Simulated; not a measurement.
# Calculated records

### AlN (P6_3mc):V_Al-O_N (0), core-level shifts

The cell holds 95 atoms: 47 Al, 47 N and 1 O. Cell: a = 10.844 Å, b = 10.844 Å, c = 10.036 Å, α = 90.0°, β = 90.0°, γ = 120.0°. It derives from AlN (space group P6_3mc). Nearest the centre at fractional (0.583, 0.667, 0.470): O81 at 1.23 Å, Al73 at 2.41 Å, Al76 at 2.42 Å, Al30 at 2.43 Å, N91 at 2.59 Å, N83 at 2.60 Å, N82 at 2.61 Å, N79 at 2.94 Å.

| Property | Result |
| --- | --- |
| method | plane-wave PAW DFT, PBE; core-level binding energies by total-energy differences with a full core hole, atom by atom |
| program | unnamed code |
| settings | cutoff 420 eV, 1×1×1 k-mesh, smearing width 0.01 eV, host energy dense -462.127 eV/atom, host miss at planned k 0.00493224 eV/atom, planned k 1x1x1 Gamma-centred, labelled N_a: 71, Al_b: 15, O_c: 80, Al_d: 72, N_e: 90, N_f: 78, Al_g: 83, PAW set soft 2, cell from the host's, relaxed in a run of its own |
| cost | 1 run, 6.3 min in all on 4 threads of Arm Neoverse N1, shared host (the runs of this entry) |
| notes | In doubt: the core-hole state may not be the lowest, which bears on core levels. The run is spin-polarised, with a total moment of 2.00 μB a cell (absolute 2.18). One k-point samples the zone, so gaps and level spacings can miss the band edges. Keep in mind: sampling at the zone centre alone can move energies of charged and open-shell states by tenths of an eV or more in cells of this size; PBE makes the gap too small and tends to spread out bound carriers. |
| shift of N 1s on N91, 2.6 Å from the centre | -1.23 eV |
| shift of Al 2p on Al73, 2.4 Å from the centre | +0.36 eV |
| shift of Al 2p on Al84, 3.0 Å from the centre | -0.25 eV |
| shift of N 1s on N79, 2.9 Å from the centre | +0.06 eV |

The largest shift is -1.23 eV, on N91: a lower binding energy, as for an atom that has gained charge or whose hole is screened by the defect's electrons. Total-energy differences hold the final-state screening. The far atom is only some ångströms off, so it stands for the bulk roughly; holes see their images.

[Hosts, paths, dates, database ids (printed as entryN), source tags and the programs' standing remarks are cut or masked in the printed files.]
